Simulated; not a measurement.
# TlS4Br (built on the sites of a database entry of TlClO4): phonons up a ladder of methods

Wanted: the same phonon run on TlS4Br (built on the sites of a database entry of TlClO4) at several levels of theory.

Calculated with an electronic-structure code; DFT PBEsol, scalar-relativistic, plane waves, PAW, in the first sound run; inputs show where later runs differ.

The structure was built from a prototype and need not be the compound's stable phase.

## 1. Starting point

It takes space group F-43m (No. 216, cubic). The conventional cell has a = 8.886 Å, b = 8.886 Å, c = 8.886 Å, α = 90.00°, β = 90.00°, γ = 90.00°. Tl has 12 S at 3.68 Å nearest. Nearest to Br lie 4 S at 1.95 Å. Nearest to S lie 1 Br at 1.95 Å. Farther neighbours and most contacts between anions are not listed.

## 2. Coarse relaxation

The start is far from rest, so a relaxation with loose tolerances brings it close first.

Input file input.yaml:

```yaml
crystal:
  lattice:
    - [0.0, 4.44308, 4.44308]
    - [4.44308, 0.0, 4.44308]
    - [4.44308, 4.44308, 0.0]
  atoms:
    - { symbol: Tl, position: [0.5, 0.5, 0.5] }
    - { symbol: Br, position: [0.0, 0.0, 0.0] }
    - { symbol: S, position: [0.127, 0.127, 0.127] }
    - { symbol: S, position: [0.619, 0.127, 0.127] }
    - { symbol: S, position: [0.127, 0.127, 0.619] }
    - { symbol: S, position: [0.127, 0.619, 0.127] }
kpoints:
  mp_grid: { grid: [4, 4, 4] }
hamiltonian:
  xc: pbesol
scf:
  occupations: { method: gaussian, width: 0.1 }
output:
  forces: true
  stress: true
  eigenvalues: true
relax:
  adjacent_minimum: "off"
  f_tol: 0.05
  max_steps: 80
  cell: { stress_tol: 0.5 }
```

Run with:

```bash
dft run input.yaml --threads 8 --pin off --max-ram 14336MiB --backend cpu --events-out ev --progress --plain --runs-dir out
```

Numbers of over 12 decimals in the logs are rounded to 6 here.

The log of the run:

```text
The last accepted step is kept in <dir> (removed where the run ends without a failure and the disk answers)
Engine: dft, aarch64-unknown-linux-gnu
Pseudopotentials: kind: paw
Pseudopotential: Tl, paw, valence charge 13, recommended cutoff 420 eV (normal), Tl.paw
Pseudopotential: Br, paw, valence charge 7, recommended cutoff 420 eV (normal), Br.paw
[...]
- [0, 4.682478, 4.682478]
    - [4.682478, 0, 4.682478]
    - [4.682478, 4.682478, 0]
  atoms:
    - { symbol: Tl, position: [0.5, 0.5, 0.5] }
    - { symbol: Br, position: [4.018202637268436e-18, -9.598135854203945e-19, -2.749296541288932e-18] }
    - { symbol: S, position: [0.155700, 0.155700, 0.155700] }
    - { symbol: S, position: [0.532900, 0.155700, 0.155700] }
    - { symbol: S, position: [0.155700, 0.155700, 0.532900] }
    - { symbol: S, position: [0.155700, 0.532900, 0.155700] }
[key lines of the parts left out:]
SCF converged after 4 iterations
Free energy (F): -17567.377314 eV
Fermi energy:    3.175505 eV
P = ⅓ Tr σ = 0.0446 GPa (0.446 kbar)
```

Elapsed: 5.3 s, on 8 threads of Arm Neoverse V2, shared host; peak memory 0.58 GiB; 33 s of CPU time.

The steps of the relaxation:

| step | energy less that of the first step (eV) | largest force component (eV/Å) | pressure (GPa) | volume (Å³) |
| --- | --- | --- | --- | --- |
| 1 | 0.0000 | 2.8902 | 12.64 | 175.42 |
| 2 | -2.4094 | 0.9820 | 2.96 | 187.68 |
| 3 | -2.9573 | 0.6582 | 2.70 | 183.90 |
| 4 | -3.4402 | 0.4912 | 2.99 | 189.92 |
| 5 | -3.5723 | 0.2873 | -0.47 | 205.56 |
| 6 | -3.6154 | 0.0659 | -0.08 | 205.16 |
| 7 | -3.6175 | 0.0095 | 0.03 | 205.33 |
| 8* | -3.6201 | 0.0093 | 0.04 | 205.33 |

Relaxation steps marked * repeat the geometry before them on a plane-wave basis chosen anew for their cell, so energy and pressure can jump there.

Forces are held to the 24 operations that the run works with; a distortion that breaks them can't arise in this run.

| conventional cell, symmetrised | before | after | change |
| --- | --- | --- | --- |
| a (Å) | 8.886 | 9.365 | +5.4 % |
| b (Å) | 8.886 | 9.365 | +5.4 % |
| c (Å) | 8.886 | 9.365 | +5.4 % |
| volume (Å³/atom) | 29.24 | 34.22 | +17.1 % |

The atoms that moved most (Å, as changes of fractional coordinates times the final cell):

```
atom      dx      dy      dz  length
  S5  -0.269  -0.269   0.269   0.466
  S4   0.269  -0.269  -0.269   0.466
  S6  -0.269   0.269  -0.269   0.466
  S3   0.269   0.269   0.269   0.466
```

The relaxed structure:

```xyz
6
Lattice="0.0000 4.6825 4.6825 4.6825 0.0000 4.6825 4.6825 4.6825 0.0000" Properties=species:S:1:pos:R:3 pbc="T T T"
Tl    4.6825    4.6825    4.6825
Br    0.0000    0.0000    0.0000
S     1.4581    1.4581    1.4581
S     1.4581    3.2244    3.2244
S     3.2244    3.2244    1.4581
S     3.2244    1.4581    3.2244
```

This step gave:

```
pressure          : 0.04458 GPa
volume per atom   : 34.22 Å³
gap on the k-mesh : 0 eV
```

In this step the volume went from 29.24 to 34.22 Å³/atom.

## 3. Relaxation

The cell and atoms are relaxed, since residual forces and stress would shift the frequencies.

Input file input.yaml:

```yaml
crystal:
  lattice:
    - [0.0, 4.6824779558, 4.6824779558]
    - [4.6824779558, 0.0, 4.6824779558]
    - [4.6824779558, 4.6824779558, 0.0]
  atoms:
    - { symbol: Tl, position: [0.5, 0.5, 0.5] }
    - { symbol: Br, position: [0.0, 0.0, 0.0] }
    - { symbol: S, position: [0.1557001607, 0.1557001607, 0.1557001607] }
    - { symbol: S, position: [0.532899518, 0.1557001607, 0.1557001607] }
    - { symbol: S, position: [0.1557001607, 0.1557001607, 0.532899518] }
    - { symbol: S, position: [0.1557001607, 0.532899518, 0.1557001607] }
kpoints:
  mp_grid: { grid: [8, 8, 8] }
hamiltonian:
  xc: pbesol
scf:
  occupations: { method: gaussian, width: 0.1 }
output:
  forces: true
  stress: true
  eigenvalues: true
relax:
  adjacent_minimum: "off"
  f_tol: 0.005
  max_steps: 80
  cell: { stress_tol: 0.05 }
```

The log of the run:

```text
[...]
Crystal: 6 atoms, lattice volume = 205.332 Å³
Basis set: ecut = 420 eV, 4015 PW (Γ), exchange–correlation on 90×90×90 points (8 copies of the dense FFT grid, shifted against one another)
Bands: 28, of which v1, the nominal top of the filled ones, is band 22 counted from 1 (21 counted from 0)
Symmetry: 24 space group operations
[...]
k-points: 29 of 512 (time reversal used)
[...]
cell:  # Å, volume = 204.8756 Å³
    - [0, 4.679004, 4.679004]
    - [4.679004, 0, 4.679004]
    - [4.679004, 4.679004, 0]
  atoms:
    - { symbol: Tl, position: [0.500000, 0.500000, 0.500000] }
    - { symbol: Br, position: [0, 0, 0] }
    - { symbol: S, position: [0.155272, 0.155272, 0.155272] }
    - { symbol: S, position: [0.534183, 0.155272, 0.155272] }
    - { symbol: S, position: [0.155272, 0.155272, 0.534183] }
    - { symbol: S, position: [0.155272, 0.534183, 0.155272] }
[key lines of the parts left out:]
SCF converged after 5 iterations
Free energy (F): -17567.381738 eV
Fermi energy:    3.198752 eV
P = ⅓ Tr σ = -0.0001 GPa (-0.001 kbar)
```

It took 7.5 s on 8 threads; peak memory 0.7 GiB; 55 s of CPU time.

Step by step:

```
step  energy less that of the first step (eV)  largest force component (eV/Å)  pressure (GPa)  volume (Å³)
   1                                   0.0000                          0.0438            0.04       205.33
   2                                  -0.0007                          0.0257            0.01       205.20
   3                                  -0.0010                          0.0001            0.00       204.88
  4*                                  -0.0010                          0.0001            0.00       204.88
```

Relaxation steps marked * repeat the geometry before them on a plane-wave basis chosen anew for their cell, so energy and pressure can jump there.

Forces are held to the 24 operations that the run works with; a distortion that breaks them can't arise in this run.

```
conventional cell, symmetrised  before  after  change
                         a (Å)   9.365  9.358  -0.1 %
                         b (Å)   9.365  9.358  -0.1 %
                         c (Å)   9.365  9.358  -0.1 %
              volume (Å³/atom)   34.22  34.15  -0.2 %
```

The relaxed structure:

```xyz
6
Lattice="0.0000 4.6790 4.6790 4.6790 0.0000 4.6790 4.6790 4.6790 0.0000" Properties=species:S:1:pos:R:3 pbc="T T T"
Tl    4.6790    4.6790    4.6790
Br    0.0000    0.0000    0.0000
S     1.4530    1.4530    1.4530
S     1.4530    3.2260    3.2260
S     3.2260    3.2260    1.4530
S     3.2260    1.4530    3.2260
```

Numbers from this step:

```
pressure        : -6.10e-5 GPa
volume per atom : 34.15 Å³
```

In this step the volume went from 34.22 to 34.15 Å³/atom.

## 4. Relaxing to small forces for the phonons

Phonons need a cell at rest on their own settings, so the relaxation is repeated with tight tolerances on forces and stress, using the mesh and the filling of the phonon run that follows.

Input file input.yaml:

```yaml
crystal:
  lattice:
    - [0.0, 4.6790039759, 4.6790039759]
    - [4.6790039759, 0.0, 4.6790039759]
    - [4.6790039759, 4.6790039759, 0.0]
  atoms:
    - { symbol: Tl, position: [0.5, 0.5, 0.5] }
    - { symbol: Br, position: [0.0, 0.0, 0.0] }
    - { symbol: S, position: [0.1552722148, 0.1552722148, 0.1552722148] }
    - { symbol: S, position: [0.5341833556, 0.1552722148, 0.1552722148] }
    - { symbol: S, position: [0.1552722148, 0.1552722148, 0.5341833556] }
    - { symbol: S, position: [0.1552722148, 0.5341833556, 0.1552722148] }
kpoints:
  mp_grid: { grid: [8, 8, 8] }
hamiltonian:
  xc: pbesol
scf:
  occupations: { method: methfessel_paxton, width: 0.2 }
output:
  forces: true
  stress: true
  eigenvalues: true
  write_density: true
  write_potential: true
  elf: true
  volumetric_format: npy
relax:
  adjacent_minimum: "off"
  f_tol: 0.001
  max_steps: 60
  cell: { stress_tol: 0.01 }
```

The log of the run:

```text
[...]
Crystal: 6 atoms, lattice volume = 204.876 Å³
Basis set: ecut = 420 eV, 4015 PW (Γ), exchange–correlation on 90×90×90 points (8 copies of the dense FFT grid, shifted against one another)
Bands: 28, of which v1, the nominal top of the filled ones, is band 22 counted from 1 (21 counted from 0)
Symmetry: 24 space group operations
[...]
k-points: 29 of 512 (time reversal used)
[...]
cell:  # Å, volume = 204.8278 Å³
    - [0, 4.678640, 4.678640]
    - [4.678640, 0, 4.678640]
    - [4.678640, 4.678640, 0]
  atoms:
    - { symbol: Tl, position: [0.5, 0.5, 0.5] }
    - { symbol: Br, position: [0, 0, 0] }
    - { symbol: S, position: [0.155270, 0.155270, 0.155270] }
    - { symbol: S, position: [0.534191, 0.155270, 0.155270] }
    - { symbol: S, position: [0.155270, 0.155270, 0.534191] }
    - { symbol: S, position: [0.155270, 0.534191, 0.155270] }
[key lines of the parts left out:]
SCF converged after 6 iterations
Free energy (F): -17567.361377 eV
Fermi energy:    3.190244 eV
P = ⅓ Tr σ = -0.0049 GPa (-0.049 kbar)
```

It took 6.1 s on 8 threads; peak memory 0.69 GiB.

Little changed from the start: no atom moved by 0.005 Å and no cell edge by 0.1 %.

This step gave:

| Property | Result |
| --- | --- |
| pressure | -0.004900 GPa |
| volume per atom | 34.14 Å³ |

Electrostatic potential energy in the ac plane of the conventional cell at fractional y = 0.000, with atoms of Tl and Br within 0.2 Å of it. With pseudopotentials it is smooth inside the atoms' cores, unlike the true potential.

Values in eV, 13 rows by 16 columns, each cell a mean:
```
-42 -14   5   7   7   4 -10 -38 -40 -20   3   7   7   6  -5 -38
  0   4   6   7   7   6   3  -3  -5   2   6   7   7   6   5   1
  7   7   7   7   8   7   7   6   6   7   7   8   7   7   7   7
  7   7   7   8   8   7   7   7   7   7   7   7   8   7   7   7
  1   4   6   7   7   6   6   4   4   5   6   7   7   7   5   1
-34 -13   4   7   7   6  -1 -27 -32  -8   5   7   7   5  -6 -30
-42 -27   2   6   7   6 -11 -46 -47 -24   5   7   7   4 -16 -42
-25  -7   4   7   7   6   2 -17 -22  -2   6   7   7   5  -2 -21
  3   5   7   7   7   7   6   6   6   6   6   7   7   7   6   4
  7   7   7   8   8   7   7   7   7   7   7   8   8   7   7   7
  7   7   7   7   8   7   6   5   5   6   7   7   7   7   7   7
 -9   2   6   7   7   6   1 -11 -14  -2   5   7   7   6   4  -6
-46 -20   5   7   7   4 -14 -41 -42 -24   2   6   7   6  -8 -44
```
Columns run along a (9.4 Å; values clipped at the 3rd and 97th percentile), rows up along c (9.4 Å), edges of the conventional cell, whose origin can differ from the input's. Atoms in or near the plane, at fractional coordinates: Tl at (0.50, 0.00), Tl at (0.00, 0.50), Br at (0.00, 0.00), Br at (0.50, 0.50).

ELF in the ac plane of the conventional cell at fractional y = 0.000, with atoms of Tl and Br within 0.2 Å of it. It is the smooth field of the valence electrons, not physical close to the nuclei.

Values, 13 rows by 16 columns, each cell a mean:
```
0.47 0.75 0.31 0.10 0.06 0.17 0.38 0.25 0.20 0.39 0.25 0.06 0.08 0.20 0.68 0.57
0.58 0.35 0.25 0.34 0.14 0.06 0.22 0.34 0.36 0.27 0.09 0.08 0.31 0.28 0.29 0.53
0.09 0.18 0.40 0.35 0.10 0.07 0.07 0.08 0.08 0.06 0.07 0.07 0.28 0.43 0.24 0.10
0.05 0.08 0.13 0.08 0.20 0.38 0.24 0.08 0.06 0.18 0.37 0.26 0.09 0.13 0.10 0.05
0.28 0.19 0.06 0.08 0.35 0.35 0.23 0.36 0.40 0.26 0.31 0.39 0.14 0.04 0.15 0.27
0.29 0.39 0.21 0.06 0.13 0.18 0.59 0.71 0.64 0.68 0.27 0.15 0.07 0.14 0.37 0.34
0.06 0.37 0.28 0.06 0.05 0.23 0.75 0.34 0.17 0.77 0.38 0.07 0.04 0.20 0.40 0.13
0.36 0.37 0.17 0.06 0.18 0.19 0.49 0.73 0.74 0.60 0.23 0.20 0.10 0.11 0.33 0.37
0.21 0.13 0.04 0.08 0.36 0.40 0.22 0.24 0.26 0.20 0.35 0.42 0.14 0.04 0.10 0.19
0.04 0.11 0.21 0.12 0.15 0.30 0.21 0.06 0.05 0.15 0.30 0.19 0.10 0.20 0.16 0.06
0.15 0.19 0.40 0.39 0.12 0.04 0.06 0.12 0.13 0.08 0.04 0.07 0.32 0.44 0.23 0.14
0.69 0.47 0.24 0.27 0.11 0.08 0.28 0.38 0.38 0.33 0.13 0.07 0.25 0.23 0.36 0.66
0.30 0.76 0.36 0.08 0.05 0.19 0.40 0.19 0.12 0.38 0.27 0.06 0.06 0.22 0.73 0.46
```
Columns run along a (9.4 Å), rows up along c (9.4 Å), edges of the conventional cell, whose origin can differ from the input's. Atoms in or near the plane, at fractional coordinates: Tl at (0.50, 0.00), Tl at (0.00, 0.50), Br at (0.00, 0.00), Br at (0.50, 0.50).

Valence density in the ac plane of the conventional cell at fractional y = 0.000, with atoms of Tl and Br within 0.2 Å of it. It is the smooth field of the valence electrons, not physical close to the nuclei.

Ten steps, logarithmic in the rise over the least value, from '_' (0.0 e/Å³) to '@' (7.6 e/Å³), each cell a mean:
```
==++++--..________::==##@@@@%%**--..______..::==++++
++++==::..________..--++####**==::________..::--++++
==--::::....________..--====--::..________....::--==
............__________........____________..........
______....________________________________......____
____________________________________________________
____________________________________________________
________________......................______________
::::..__________......::::::::::......__________..::
++++--..________....::====++==--::..________..::==++
%%##++::..______..::==++++++++==--..________..==**%%
@@%%**--..______..::==++==--++++--..________::++##@@
@@%%**--..______..::==++++==++++--..________::==##@@
##**==::________..::--++++++++==::..________..--++##
==--::..________....::--====--::::....________..--==
....____________......................__________....
________________......__________....________________
____________________________________________________
____________________________________________________
............______________________________..........
::::::......__________..::::::..__________......::::
++==--::..________..::==++++++--..________....::====
++++==--..________..==**%%%%##++::..______..::==++++
--++++--..________::++##@@@@%%**--..______..::==++==
```
Columns run along a (9.4 Å), rows up along c (9.4 Å), edges of the conventional cell, whose origin can differ from the input's. Atoms in or near the plane, at fractional coordinates: Tl at (0.50, 0.00), Tl at (0.00, 0.50), Br at (0.00, 0.00), Br at (0.50, 0.50).

The largest force component left is 0.0094 meV/Å and the pressure is -0.005 GPa, within the tolerances set. The cell now holds 34.14 Å³/atom.

## 5. Phonons at this level, cutoff 420 eV, level PBEsol, PAW

Phonons at the base level, against which the other rungs are read.

Input file input.yaml:

```yaml
crystal:
  lattice:
    - [0.0, 4.6786403919, 4.6786403919]
    - [4.6786403919, 0.0, 4.6786403919]
    - [4.6786403919, 4.6786403919, 0.0]
  atoms:
    - { symbol: Tl, position: [0.5, 0.5, 0.5] }
    - { symbol: Br, position: [0.0, 0.0, 0.0] }
    - { symbol: S, position: [0.1552696909, 0.1552696909, 0.1552696909] }
    - { symbol: S, position: [0.5341909273, 0.1552696909, 0.1552696909] }
    - { symbol: S, position: [0.1552696909, 0.1552696909, 0.5341909273] }
    - { symbol: S, position: [0.1552696909, 0.5341909273, 0.1552696909] }
kpoints:
  mp_grid: { grid: [8, 8, 8] }
hamiltonian:
  xc: pbesol
scf:
  occupations: { method: methfessel_paxton, width: 0.2 }
output:
  eigenvalues: true
phonons:
  method: dfpt
```

The log of the run:

```text
[...]
Crystal: 6 atoms, lattice volume = 204.828 Å³
Basis set: ecut = 420 eV, 4015 PW (Γ), exchange–correlation on 90×90×90 points (8 copies of the dense FFT grid, shifted against one another)
Bands: 28, of which v1, the nominal top of the filled ones, is band 22 counted from 1 (21 counted from 0)
Symmetry: 24 space group operations
k-points: 150 of 512 (irreducible under 2 space group operations, time reversal used)
[...]
SCF iter   1: F=—  HF=-17567.354404 eV  |F-HF|=—  |Δ(HF+E_count)|=         —  Δρ=3.03e-3  dr2=2.02e-2  ethr=1.77e-3  ⟨swp⟩=7.1  Hψ=19014  notcnv=0
[...]
SCF iter  10: F=-17567.361377 eV  HF=-17567.361377 eV  |F-HF|=3.64e-12  |Δ(HF+E_count)|=  1.46e-10  S|Δr|=    0.00e0  Δρ=4.49e-8  dr2=4.79e-12  ethr=1.00e-12  ⟨swp⟩=5.5  Hψ=24586  notcnv=0
SCF 1 converged in 10 iterations: F = -17567.361377 eV  dr2 = 4.79e-12
[...]
DFPT response loops at Γ: preconditioner auto → none (partly filled bands, converged f_vac=0.182); β = 0.50; Broyden in place of MSR1
SCF converged after 10 iterations
[...]
Free energy (F): -17567.361377 eV
[...]
Internal energy: -17567.342038 eV  (E = F + TS)
E sigma→0 (E₀):  -17567.356542 eV
Entropy (-TS):   -0.019338 eV (-3.223 meV/atom)
Fermi energy:    3.190244 eV
[...]
--- Band table (eV; the first three rows and the last of 150) ---
  k-point 0: bands = [... 18 lower, 1.2104, 1.2104, 3.4012, 3.4012, 3.4012, 4.1034, 4.1034, 4.1034, ... 2 higher]
  k-point 1: bands = [... 18 lower, 1.1330, 1.2123, 3.2676, 3.2676, 3.4028, 4.1527, 4.2490, 4.2490, ... 2 higher]
  k-point 2: bands = [... 18 lower, 0.9113, 1.1326, 3.1094, 3.1094, 3.4066, 4.2907, 4.4429, 4.4429, ... 2 higher]
  k-point 149: bands = [... 18 lower, 0.4809, 0.7441, 3.0376, 3.0376, 3.4121, 4.5547, 4.5777, 4.5777, ... 2 higher]
--- Phonons (Γ-DFPT): 3 representative perturbations + reference, on 150 of 512 k-points (Σ response iterations 9) ---
  k mesh reduced under 2 symmetry operations, with k and −k counted as one. Each operation leaves every solved perturbation unchanged. A smaller set is not used because it would not reduce the number of displacements times k-points to solve
  ASR residual: 8.602e-5 → 0.000e0 eV/Å²; symmetrization residual: 2.829e-5 eV/Å²
  ASR residual per site (eV/Å²): 4.05e-5 8.60e-5 3.80e-5 3.80e-5 3.80e-5 3.80e-5
  Γ frequencies (cm⁻¹): -306.39 -306.39 -306.39 -233.36 -233.36 -93.41 -93.41 -93.41 -44.66 -44.66 -44.66 0.00 0.00 0.00 117.51 117.51 117.51 320.13
  non-analytic LO–TO correction: not included (Born effective charges unavailable; polar crystals: no LO–TO splitting at Γ)
```

Run time: 47 s. Hardware: 8 threads; peak memory 3 GiB.

Numbers from this step:

- sum-rule residual before enforcement: 8.60e-5 eV/Å²
- point group: -43m
- highest optical mode at the zone centre (no LO-TO term): 320.1 cm⁻¹
- lowest optical zone-centre mode: -306.4 cm⁻¹

Patterns of degenerate modes are one choice out of their space. Modes at Γ, with each element's share of the kinetic energy (negative means imaginary):

| mode | frequency (cm⁻¹) | symmetry | Tl % | Br % | S % |
| --- | --- | --- | --- | --- | --- |
| 1 | -306.4 | T2 | 0 | 2 | 98 |
| 2 | -306.4 | T2 | 0 | 2 | 98 |
| 3 | -306.4 | T2 | 0 | 2 | 98 |
| 4 | -233.4 | E | 0 | 0 | 100 |
| 5 | -233.4 | E | 0 | 0 | 100 |
| 6 | -93.4 | T1 | 0 | 0 | 100 |
| 7 | -93.4 | T1 | 0 | 0 | 100 |
| 8 | -93.4 | T1 | 0 | 0 | 100 |
| 9 | -44.7 | T2 | 49 | 11 | 40 |
| 10 | -44.7 | T2 | 49 | 11 | 40 |
| 11 | -44.7 | T2 | 49 | 11 | 40 |
| 12 | 0.0 | acoustic | 50 | 19 | 31 |
| 13 | 0.0 | acoustic | 50 | 19 | 31 |
| 14 | 0.0 | acoustic | 50 | 19 | 31 |
| 15 | 117.5 | T2 | 1 | 68 | 31 |
| 16 | 117.5 | T2 | 1 | 68 | 31 |
| 17 | 117.5 | T2 | 1 | 68 | 31 |
| 18 | 320.1 | A1 | 0 | 0 | 100 |

Displacements in mode 2 (-306.4 cm⁻¹), the largest set to 1:
```
Tl1  0.05  0.00  0.00
Br2 -0.25  0.00  0.00
S3   0.07  1.00  1.00
S4   0.07 -1.00 -1.00
S5   0.07  1.00 -1.00
S6   0.07 -1.00  1.00
```

Displacements in mode 18 (320.1 cm⁻¹), the largest set to 1:
```
Tl1  0.00  0.00  0.00
Br2  0.00  0.00  0.00
S3   1.00  1.00  1.00
S4   1.00 -1.00 -1.00
S5  -1.00 -1.00  1.00
S6  -1.00  1.00 -1.00
```

Acoustic zeros apart, the lowest mode solved is imaginary, 306.4i cm⁻¹, so the energy falls along it.

[end of part 1 of 3]

[Logs are printed without paths, hosts, clocks, repeated set-up lines and the standing remarks that a program may print on its own settings, such as how far it seeks lower states.]

[Hosts, paths, dates, database ids (printed as entryN), source tags and the programs' standing remarks are cut or masked in the printed files.]
